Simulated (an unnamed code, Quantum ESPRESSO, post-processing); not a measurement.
# Ballistic transmission: Ir chain with a S atom on top of one atom, part 4 of 4

Aim: the zero-bias transmission with pwcond for this junction: Ir chain with a S atom on top of one atom.

Quantum ESPRESSO 7.5; plane-wave DFT, PBE, GBRV ultrasoft pseudopotentials; cross-check by the unnamed code with PAW datasets.

So far. Step 3 (The open system): The run is unpolarised; a magnetic state was not tried, may lie lower and would change T. Step 3 (The open system): At no point does T exceed the number of channels. That doesn't clear the run: at some energies its lead has fewer channels than the second code's.

## Step 5: The same in the unnamed code

A second code with its own PAW datasets, on the same atoms.

Level of this step: plane-wave DFT, PBE, unnamed-code PAW (unnamed code).

input.yaml

```yaml
crystal:
  lattice:
    - [7.5, 0.0, 0.0]
    - [0.0, 7.5, 0.0]
    - [0.0, 0.0, 34.5]
  atoms:
    - { symbol: Ir, position: [0.5, 0.5, 0.0] }
    - { symbol: Ir, position: [0.5, 0.5, 0.0666666667] }
    - { symbol: Ir, position: [0.5, 0.5, 0.1333333333] }
    - { symbol: Ir, position: [0.5, 0.5, 0.2] }
    - { symbol: Ir, position: [0.5, 0.5, 0.2666666667] }
    - { symbol: Ir, position: [0.5, 0.5, 0.3333333333] }
    - { symbol: Ir, position: [0.5, 0.5, 0.4] }
    - { symbol: Ir, position: [0.5, 0.5, 0.4666666667] }
    - { symbol: S, position: [0.768773333, 0.5, 0.4666666667] }
    - { symbol: Ir, position: [0.5, 0.5, 0.5333333333] }
    - { symbol: Ir, position: [0.5, 0.5, 0.6] }
    - { symbol: Ir, position: [0.5, 0.5, 0.6666666667] }
    - { symbol: Ir, position: [0.5, 0.5, 0.7333333333] }
    - { symbol: Ir, position: [0.5, 0.5, 0.8] }
    - { symbol: Ir, position: [0.5, 0.5, 0.8666666667] }
    - { symbol: Ir, position: [0.5, 0.5, 0.9333333333] }
kpoints:
  mp_grid: { grid: [1, 1, 4] }
hamiltonian:
  xc: pbe
scf:
  occupations: { method: fermi_dirac, width: 0.1 }
  convergence: { dr2_threshold: 1.0e-08 }
output:
  transmission:
    leads: [[0, 1]]
    e_range: [-2.0, 2.0]
    de: 0.05
    kmesh: [1, 1]
    reduced_basis: true
  write_potential: true
  write_density: true
  volumetric_format: npy
  elf: true
```

Command:

```sh
$ dft run input.yaml --threads 4 --pin off --max-ram 8192MiB --backend cpu --events-out ev --progress --plain --runs-dir out
```

Numbers of over 12 decimals in the logs are rounded to 6 here.

What it wrote:

```text
Engine: dft, aarch64-unknown-linux-gnu
Pseudopotentials: kind: paw
Pseudopotential: Ir, paw, valence charge 17, recommended cutoff 420 eV (normal), Ir.paw
Pseudopotential: S, paw, valence charge 6, recommended cutoff 420 eV (normal), S.paw
Functional definition: PBE
  parameter kappa = 0.804
  parameter beta = 0.066725
  exchange = pbe_x(kappa = kappa, mu = beta*pi^2/3)
  correlation = pbe_c(beta = beta)
Crystal: 16 atoms, lattice volume = 1940.625 Å³
Basis set: ecut = 420 eV, 37955 PW (Γ)
Bands: 157, of which v1, the nominal top of the filled ones, is band 131 counted from 1 (130 counted from 0)
Symmetry: 4 space group operations
Space group: Pmm2 (ITA 25), of the structure as read, at distance tolerance 1.2e-4 Å
k-points: 3 of 4
Non-local potential: Ir, projectors of the file, l = 0: 3, l = 1: 2, l = 2: 2, l = 3: 1
Non-local potential: S, projectors of the file, l = 0: 2, l = 1: 2, l = 2: 2
PAW form: soft (Blöchl's): semilocal exchange-correlation on the pseudo side does not see the compensation charge
PAW one-centre angular grid: Ir, 590 points (default); XC on 64 Gauss nodes
PAW one-centre angular grid: S, 110 points (default); XC on 64 Gauss nodes
Initial density: superposition of atomic densities (neutral atoms: chi_scale 0, normalization atom), corrected by the library's trained network
Initial wavefunctions: pseudopotential atomic-orbital guess
Functional: x = pbe(κ = 0.804, μ = 0.219515), c = pbe(β = 0.066725)
SCF iter   1: F=—  HF=-179875.413631 eV  |F-HF|=—  |Δ(HF+E_count)|=         —  Δρ=9.48e-3  dr2=1.42e0  ethr=1.77e-3  ⟨swp⟩=6.7  Hψ=1760  notcnv=0  defer=1
preconditioner: auto → LDOS  [metal: Δε(μ)=0.007 eV  Ē_g=3.867 eV  σ=0.100 eV  W_gap=0.02  n_scr=264 (ndim 8)  ℏωp=10.0 eV  f_vac=0.669  D(μ)=50.79/eV (n_scr^D=362)  β→1.0]
SCF iter   2: F=—  HF=-179875.509608 eV  |F-HF|=—  |Δ(HF+E_count)|=   9.60e-2  Δρ=2.71e-3  dr2=1.76e-1  ethr=5.44e-4  ⟨swp⟩=2.0  Hψ=748  notcnv=0  defer=7
SCF iter   3: F=—  HF=-179875.513452 eV  |F-HF|=—  |Δ(HF+E_count)|=   3.84e-3  Δρ=1.68e-3  dr2=4.96e-2  ethr=6.73e-5  ⟨swp⟩=2.0  Hψ=640  notcnv=0  defer=7
SCF iter   4: F=—  HF=-179875.505794 eV  |F-HF|=—  |Δ(HF+E_count)|=   7.66e-3  Δρ=4.51e-4  dr2=5.07e-3  ethr=1.90e-5  ⟨swp⟩=1.0  Hψ=464  notcnv=0  defer=7
SCF iter   5: F=—  HF=-179875.505886 eV  |F-HF|=—  |Δ(HF+E_count)|=   9.20e-5  Δρ=2.45e-4  dr2=2.09e-3  ethr=1.94e-6  ⟨swp⟩=1.7  Hψ=466  notcnv=0  defer=7
SCF iter   6: F=—  HF=-179875.505810 eV  |F-HF|=—  |Δ(HF+E_count)|=   7.54e-5  Δρ=1.34e-4  dr2=8.36e-4  ethr=8.00e-7  ⟨swp⟩=1.0  Hψ=464  notcnv=0  defer=7
SCF iter   7: F=—  HF=-179875.505768 eV  |F-HF|=—  |Δ(HF+E_count)|=   4.24e-5  Δρ=7.33e-5  dr2=1.66e-4  ethr=3.20e-7  ⟨swp⟩=1.0  Hψ=464  notcnv=0  defer=7
SCF iter   8: F=—  HF=-179875.505712 eV  |F-HF|=—  |Δ(HF+E_count)|=   5.62e-5  Δρ=2.78e-5  dr2=3.49e-5  ethr=6.37e-8  ⟨swp⟩=2.0  Hψ=596  notcnv=0  defer=7
SCF iter   9: F=—  HF=-179875.505728 eV  |F-HF|=—  |Δ(HF+E_count)|=   1.59e-5  Δρ=1.54e-5  dr2=9.81e-6  ethr=1.34e-8  ⟨swp⟩=1.7  Hψ=466  notcnv=0  defer=7
SCF iter  10: F=—  HF=-179875.503780 eV  |F-HF|=—  |Δ(HF+E_count)|=   1.95e-3  Δρ=5.20e-6  dr2=1.09e-6  ethr=3.76e-9  ⟨swp⟩=2.0  Hψ=660  notcnv=0  defer=7
SCF iter  11: F=—  HF=-179875.503780 eV  |F-HF|=—  |Δ(HF+E_count)|=   1.15e-8  Δρ=2.41e-6  dr2=2.18e-7  ethr=4.18e-10  ⟨swp⟩=1.0  Hψ=464  notcnv=0  defer=7
SCF iter  12: F=—  HF=-179875.503780 eV  |F-HF|=—  |Δ(HF+E_count)|=   2.13e-8  Δρ=1.23e-6  dr2=5.87e-8  ethr=8.34e-11  ⟨swp⟩=1.3  Hψ=465  notcnv=0  defer=7
SCF iter  13: F=-179875.503780 eV  HF=-179875.503780 eV  |F-HF|=7.33e-9  |Δ(HF+E_count)|=  1.16e-10  Δρ=5.18e-7  dr2=9.47e-9  ethr=3.83e-12  ⟨swp⟩=15.3  Hψ=1282  notcnv=0
SCF 1 converged in 13 iterations: F = -179875.503780 eV  dr2 = 9.47e-9
  greatest PAW one-centre occupation: 1.000 electrons in one spin orbital (limit 2), on the Ir atom at site 6 (counted from 0), in its partial waves of l = 1
transmission: 43 of 258 steps passed
transmission: 86 of 258 steps passed
[...]
transmission: 258 of 258 steps passed
WARN: The output density's exchange-correlation potential varies sharply where the density is thin. Do not read a vacuum level from v_tot or v_xc, or from such a field of the output density. On a cell that repeats whose density bears no net charge and no dipole along the vacuum's axis use v_es (v_loc + v_h of the components); under efield.dipole_correction with no amplitude use v_es + v_field, which holds any externa [...]
SCF converged after 13 iterations
Free energy (F): -179875.503780 eV
Harris-Foulkes:  -179875.503780 eV  (|F-HF|=7.33e-9)
Internal energy: -179873.913066 eV  (E = F + TS)
E sigma→0 (E₀):  -179874.708423 eV
Entropy (-TS):   -1.590715 eV (-99.420 meV/atom)
Fermi energy:    -2.265541 eV
--- Per-component energies (eV) ---
  E_band       = -8007.871936
  E_kinetic    = 9401.405819
  E_local      = -71399.790841  (includes V_loc(G=0)·N_el)
  E_nonlocal   = 1177.482927
  E_hartree    = 30407.971391
  E_xc         = -4049.675506
  E_vxc        = -4494.507379  (∫ρ·V_xc dr)
  E_paw        = -138967.931228  (= ΣΔE_a)
  E_vpaw       = -3508.404001  (= ΣTr[D̂ρ^β])
  E_aug_tail   = 0.001016  (compensation charges beyond the density's cutoff)
  E_ewald      = -6443.376643
  E_smearing   = -1.590715  (= −TS)
  E_closure    = -0.000000  (closes the sum)
  Σ components = -179875.503780   (vs F -179875.503780, Δ=0.00e0)
--- Band table (eV) ---
  k-point 0: bands = [... 127 lower, -2.3694, -2.3345, -2.2787, -2.2634, -2.2467, -2.2318, -2.2300, -2.1996, ... 22 higher]
  k-point 1: bands = [... 127 lower, -2.3681, -2.3169, -2.2993, -2.2941, -2.2420, -2.2290, -2.2243, -2.2160, ... 22 higher]
  k-point 2: bands = [... 127 lower, -2.3809, -2.3044, -2.2836, -2.2807, -2.2586, -2.2250, -2.2130, -2.1354, ... 22 higher]
--- Transmission ---
  basis      : 497 plane waves across, 43 finite elements along
  points     : 1, standing for a mesh of 1 x 1
  energies   : 81 from -2.000000 to 2.000000 eV about the Fermi level, 0.050000 eV apart; the leads are filled to 0.000000 eV, and channels, transmission and decay are at 0.000000 eV
  crystal 0  : Ir1, at the sites [0, 1], period 2.3000 Å, over 32.20 Å; its Hamiltonian steps by up to 2.2 meV
    offset         : up to 0.0000 Å between an atom of the period and one for which it stands
    channels       : 6.000000e0 a spin
    conductance    : none, the energies end too early or step too widely for 300 K: set another output.transmission.e_range or a lower de, or, where they end at an eighth of basis.ecutwfc, a higher one
  junction   : crystal 0 to crystal 0, -0.45 to 31.75 Å
    transmission   : 3.474526e0 a spin
    error estimate : 1.219478e-3 a spin from the reduction of the transverse basis, at the most 3.013450e-3 at -1.300000 eV
    conductance    : none, the energies end too early or step too widely for 300 K: set another output.transmission.e_range or a lower de, or, where they end at an eighth of basis.ecutwfc, a higher one
```

It took 1.7 min on 4 threads of Arm Neoverse V2, shared host; peak memory 3.4 GiB; 6.6 min of CPU time.

Read from the output:

| Item | Value |
| --- | --- |
| free energy | -179875.5038 eV |
| energy at zero smearing | -179874.7084 eV |
| smearing term TS | 1.591 eV |
| Fermi energy | -2.266 eV |
| symmetry operations | 4 |
| transmission at the Fermi level, one spin | 3.475 |
| step of the lead's Hamiltonian over a period | 2.2 meV |

Per spin. The transmission by energy, zero at the Fermi level:

| energy (eV) | transmission |
| --- | --- |
| -2.00 | 2.49 |
| -1.80 | 2.94 |
| -1.60 | 2.92 |
| -1.45 | 2.90 |
| -1.25 | 3.56 |
| -1.20 | 3.58 |
| -1.10 | 3.71 |
| -1.05 | 3.71 |
| -0.85 | 3.83 |
| -0.65 | 3.86 |
| -0.50 | 3.86 |
| -0.40 | 3.86 |
| -0.30 | 3.85 |
| -0.10 | 3.72 |
| 0.00 | 3.47 |
| 0.10 | 2.40 |
| 0.30 | 2.64 |
| 0.35 | 2.64 |
| 0.50 | 2.63 |
| 0.65 | 2.60 |
| 0.85 | 2.53 |
| 1.05 | 2.55 |
| 1.25 | 2.67 |
| 1.45 | 2.70 |
| 1.55 | 2.71 |
| 1.60 | 2.71 |
| 1.80 | 2.70 |
| 2.00 | 2.56 |

Per spin. Open channels against energy, zero at the Fermi level:

| energy (eV) | open channels |
| --- | --- |
| -2.000 | 3 |
| -1.800 | 4 |
| -1.600 | 4 |
| -1.400 | 6 |
| -1.200 | 6 |
| -1.000 | 4 |
| -0.800 | 6 |
| -0.600 | 6 |
| -0.400 | 6 |
| -0.200 | 6 |
| 0.000 | 6 |
| 0.200 | 4 |
| 0.400 | 4 |
| 0.600 | 4 |
| 0.800 | 4 |
| 1.000 | 3 |
| 1.200 | 3 |
| 1.400 | 3 |
| 1.600 | 3 |
| 1.800 | 3 |
| 2.000 | 3 |

ELF in the ca plane at fractional y = 0.500, with atoms of Ir and S within 0.2 Å of it. It is the smooth field of the valence electrons, not physical close to the nuclei.

Ten even steps from '0' (0.00) to '9' (0.88), each cell a mean:
```
00000000000000000013466653100000000000000000
00000000000000000136899987410000000000000000
00000000000000000148999998620000000000000000
00111000111100000158984699620000001110001110
11222111122211111147950388521111112221112221
22233222233222222225874687322221223322222322
33333333333332233223577764223322333333333333
43455333355433345423345433235533335543334553
34677533677633577643466653357763357764346775
35746634755743664753574663475574366475357466
35767534666643576743576763466664357675347676
33576433566433466534456644346643446753435764
33343333344334334334322224434433433433333443
33333233333333333334210013433333333333323333
22222222222222222222100012222222222222222222
11111111111111111111000001111111111111111111
00000000000000000000000000000000000000000000
00000000000000000000000000000000000000000000
00000000000000000000000000000000000000000000
00000000000000000000112110000000000000000000
```
Columns run along c (16.0 Å, from fractional 0.23 to 0.70 of the cell), rows up along a (7.5 Å). Atoms in or near the plane, at fractional coordinates: Ir at (0.27, 0.50), Ir at (0.33, 0.50), Ir at (0.40, 0.50), Ir at (0.47, 0.50), S at (0.47, 0.77), Ir at (0.53, 0.50), Ir at (0.60, 0.50), Ir at (0.67, 0.50).

Valence density in the ca plane at fractional y = 0.500, with atoms of Ir and S within 0.2 Å of it. It is the smooth field of the valence electrons, not physical close to the nuclei.

Values in e/Å³, 11 rows by 16 columns, each cell a mean:
```
0.0 0.0 0.0 0.0 0.0 0.0 0.0 0.1 0.2 0.0 0.0 0.0 0.0 0.0 0.0 0.0
0.0 0.0 0.0 0.0 0.0 0.0 0.0 0.5 0.8 0.2 0.0 0.0 0.0 0.0 0.0 0.0
0.0 0.0 0.0 0.0 0.0 0.0 0.1 0.7 0.7 0.3 0.0 0.0 0.0 0.0 0.0 0.0
0.2 0.3 0.2 0.3 0.2 0.2 0.3 0.6 1.1 0.3 0.3 0.2 0.3 0.2 0.2 0.3
1.4 4.1 0.8 4.2 1.3 3.1 2.5 1.8 3.9 0.9 4.3 1.0 3.4 2.1 2.0 3.5
2.8 7.5 1.5 7.7 2.5 5.8 4.8 3.4 7.1 1.7 7.9 2.1 6.3 4.2 4.0 6.5
0.8 2.3 0.5 2.4 0.8 1.8 1.4 1.0 2.1 0.6 2.4 0.6 1.9 1.2 1.2 2.0
0.1 0.1 0.1 0.1 0.1 0.1 0.1 0.1 0.1 0.1 0.1 0.1 0.1 0.1 0.1 0.1
0.0 0.0 0.0 0.0 0.0 0.0 0.0 0.0 0.0 0.0 0.0 0.0 0.0 0.0 0.0 0.0
0.0 0.0 0.0 0.0 0.0 0.0 0.0 0.0 0.0 0.0 0.0 0.0 0.0 0.0 0.0 0.0
0.0 0.0 0.0 0.0 0.0 0.0 0.0 0.0 0.0 0.0 0.0 0.0 0.0 0.0 0.0 0.0
```
Columns run along c (16.0 Å, from fractional 0.23 to 0.70 of the cell), rows up along a (7.5 Å). Atoms in or near the plane, at fractional coordinates: Ir at (0.27, 0.50), Ir at (0.33, 0.50), Ir at (0.40, 0.50), Ir at (0.47, 0.50), S at (0.47, 0.77), Ir at (0.53, 0.50), Ir at (0.60, 0.50), Ir at (0.67, 0.50).

The unnamed code finds T = 3.47 against pwcond's 3.74.

## Step 6: All levels side by side

All levels:

| step | T at the Fermi level (per spin) | conductance (G0) | r.m.s. T(E) from the first | CPU time of the step (s) | peak memory (GiB) |
| --- | --- | --- | --- | --- | --- |
| unnamed code | 3.475 | - | 0 | 397.5 | 3.392 |
| pwcond | 3.736 | 3.736 | 0.3036 | - | - |
| pwcond, changed setting | 3.835 | 3.835 | 0.2785 | - | - |

Per spin. Table of transmission by energy, zero at the Fermi level:

| energy (eV) | unnamed code | pwcond | pwcond, changed setting |
| --- | --- | --- | --- |
| -2.00 | 2.49 | 1.99 | 1.01 |
| -1.80 | 2.94 | 2.90 | 2.91 |
| -1.60 | 2.92 | 2.91 | 2.91 |
| -1.40 | 3.26 | 3.19 | 3.16 |
| -1.20 | 3.58 | 3.55 | 3.53 |
| -1.10 | 3.71 | 3.67 | 3.67 |
| -1.00 | 2.83 | 0.986 | 3.70 |
| -0.90 | 3.81 | 3.82 | 3.81 |
| -0.70 | 3.86 | 3.84 | 3.91 |
| -0.50 | 3.86 | 3.84 | 3.84 |
| -0.40 | 3.86 | 3.82 | 3.84 |
| -0.30 | 3.85 | 3.79 | 3.81 |
| -0.10 | 3.72 | 3.83 | 3.81 |
| 0.00 | 3.47 | 3.74 | 3.83 |
| 0.10 | 2.40 | 2.42 | 2.18 |
| 0.30 | 2.64 | 2.66 | 2.65 |
| 0.50 | 2.63 | 2.65 | 2.65 |
| 0.70 | 2.59 | 2.62 | 2.62 |
| 0.90 | 2.50 | 2.52 | 2.52 |
| 1.00 | 2.50 | 2.48 | 2.47 |
| 1.20 | 2.65 | 2.63 | 2.63 |
| 1.40 | 2.70 | 2.69 | 2.69 |
| 1.60 | 2.71 | 2.70 | 2.71 |
| 1.80 | 2.70 | 2.69 | 2.69 |
| 2.00 | 2.56 | 2.46 | 2.50 |

## Step 7: A check by hand

G = 3.74 × 77.48 µS = 289 µS a cell, a resistance of 3.45 kΩ.

## Step 8: Outcome

```
conductance from T at the Fermi level, a cell (G₀ = 2e²/h) : 3.74 G₀
lead channels per spin                                     : 6.00
the same conductance by unnamed                            : 3.47 G₀
```

What this shows: The junction conducts 3.74 G₀ a cell at the Fermi level (PBE, GBRV ultrasoft). At the Fermi level the junction passes 62 % of what the leads offer. At the Fermi level pwcond and the unnamed code differ by 7.5 %. Over -2 to 2 eV, T lies between 0.99 and 3.9 per spin. pwcond's lead, cut out of the junction cell, has fewer channels than the unnamed code's near -1 eV, so its T is in doubt there. The geometry is as built, not relaxed, and the leads are short. The chain ran without spin polarisation; chains of d metals can be magnetic. Spin-orbit coupling is left out; depending on the atoms that carry the levels of interest, it can split and shift them by tenths of an eV to an eV or more.

[Logs are printed without paths, hosts, clocks, repeated set-up lines and the standing remarks that a program may print on its own settings, such as how far it seeks lower states.]

[Hosts, paths, dates, database ids (printed as entryN), source tags and the programs' standing remarks are cut or masked in the printed files.]

[Maps of the electrostatic potential energy from the unnamed code leave out the sawtooth potential of an applied field or a dipole correction, so their vacuum need not be flat; planar profiles and work functions include it.]
